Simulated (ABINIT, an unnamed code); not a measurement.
Records of electronic-structure calculations.

```cif
data_mos2
_symmetry_space_group_name_H-M 'P 1'
_symmetry_Int_Tables_number 1
_cell_length_a 3.1206
_cell_length_b 3.1206
_cell_length_c 16.1000
_cell_angle_alpha 90.000
_cell_angle_beta 90.000
_cell_angle_gamma 120.000
_cell_volume 135.78
loop_
_atom_site_label
_atom_site_type_symbol
_atom_site_fract_x
_atom_site_fract_y
_atom_site_fract_z
_atom_site_occupancy
Mo1 Mo 0.33333 0.66667 0.50000 1
S2 S 0.66667 0.33333 0.59647 1
S3 S 0.66667 0.33333 0.40353 1
_calc_subject 'MoS2 (P-6m2): phonons by linear response'
_calc_method 'DFT LDA, scalar-relativistic, plane waves, PseudoDojo norm-conserving pseudopotentials'
_calc_program 'ABINIT 10.8.3'
_calc_settings_of_one_run 'cutoff 36 Ha, 9×9×1 k-mesh, nonlocal form spherical harmonics, fixed occupations, tolvrs 1.00e-10, 3×3×1 q-mesh'
_calc_notes 'The program’s warnings: ASR/=0 not allowed with q/=0 => ASR reset to 0 locally 
. These are harmonic frequencies at zero temperature: anharmonic shifts and linewidths and thermal expansion are left out. The sheet is repeated along c with vacuum between and no cut of the Coulomb interaction; dielectric tensors refer to the cell with its vacuum, no LO-TO term enters the bands, and the bending branch near Γ is rough. A run in a second program is left out, since it treats the direction across the vacuum otherwise.'
_calc_space_group_after_relaxation 'P-6m2'
_calc_area_per_atom '2.81 Å²'
_calc_highest_optical_zone_centre_mode_no_lo_to_term '478.0 cm⁻¹'
_calc_lowest_optical_zone_centre_mode '290.0 cm⁻¹'
_calc_q_mesh '3×3×1'
_calc_lowest_mode_on_the_q_mesh_acoustic_ones_at_the_zone_centre_apart '130.2 cm⁻¹'
_calc_zero_point_energy_per_atom '55.5 meV'
_calc_heat_capacity_at_300_k '20.8 J/(mol atoms K)'
_calc_vibrational_entropy_at_300_k '20.8 J/(mol atoms K)'
_calc_imaginary_modes_on_the_q_mesh 'none'
```

Measured cost of this study's runs, whether or not they are used above (ABINIT, LDA, MoS2, 3 atoms), on shared hosts:

| run | k-mesh | cutoff | q-mesh | hardware | runs | wall time |
| --- | --- | --- | --- | --- | --- | --- |
| single point | 6×6×1 | 36 Ha | – | 7 MPI ranks of Arm Neoverse V1 | 1 | 18 s |
| relax atoms and the cell in the plane | 6×6×1 | 36 Ha | – | 7 MPI ranks of Arm Neoverse V1 | 1 | 1.7 min |
| relax atoms and the cell in the plane | 9×9×1 | 44 Ha | – | 8 MPI ranks of Arm Neoverse V1 | 1 | 2.4 min |
| single point | 9×9×1 | 36 Ha | – | 8 MPI ranks of Arm Neoverse V1 | 1 | 25 s |
| non-self-consistent bands | 9×9×1 | 36 Ha | – | 8 MPI ranks of Arm Neoverse V1 | 1 | 12 s |
| zone-centre linear response | 9×9×1 | 36 Ha | – | 8 MPI ranks of Arm Neoverse V1 | 1 | 5.6 min |
| zone-centre analysis | 9×9×1 | 36 Ha | – | 1 thread of Arm Neoverse V1 | 2 | 0.5 to 0.51 s each |
| phonons by linear response | 9×9×1 | 36 Ha | 3×3×1 | 8 MPI ranks of Arm Neoverse V1 | 1 | 14 min |
| phonon dispersion | 9×9×1 | 36 Ha | 3×3×1 | 1 thread of Arm Neoverse V1 | 1 | 0.51 s |
| phonon density of states | 9×9×1 | 36 Ha | 3×3×1 | 1 thread of Arm Neoverse V1 | 1 | 0.52 s |

Each time is that of one step. Some steps read the files of earlier runs, which need not all be listed here.

[Host names and launcher messages were left out of these logs when they were recorded.]

[Logs are printed without paths, hosts, clocks, repeated set-up lines and the standing remarks that a program may print on its own settings, such as how far it seeks lower states.]

[Hosts, paths, dates, database ids (printed as entryN), source tags and the programs' standing remarks are cut or masked in the printed files.]
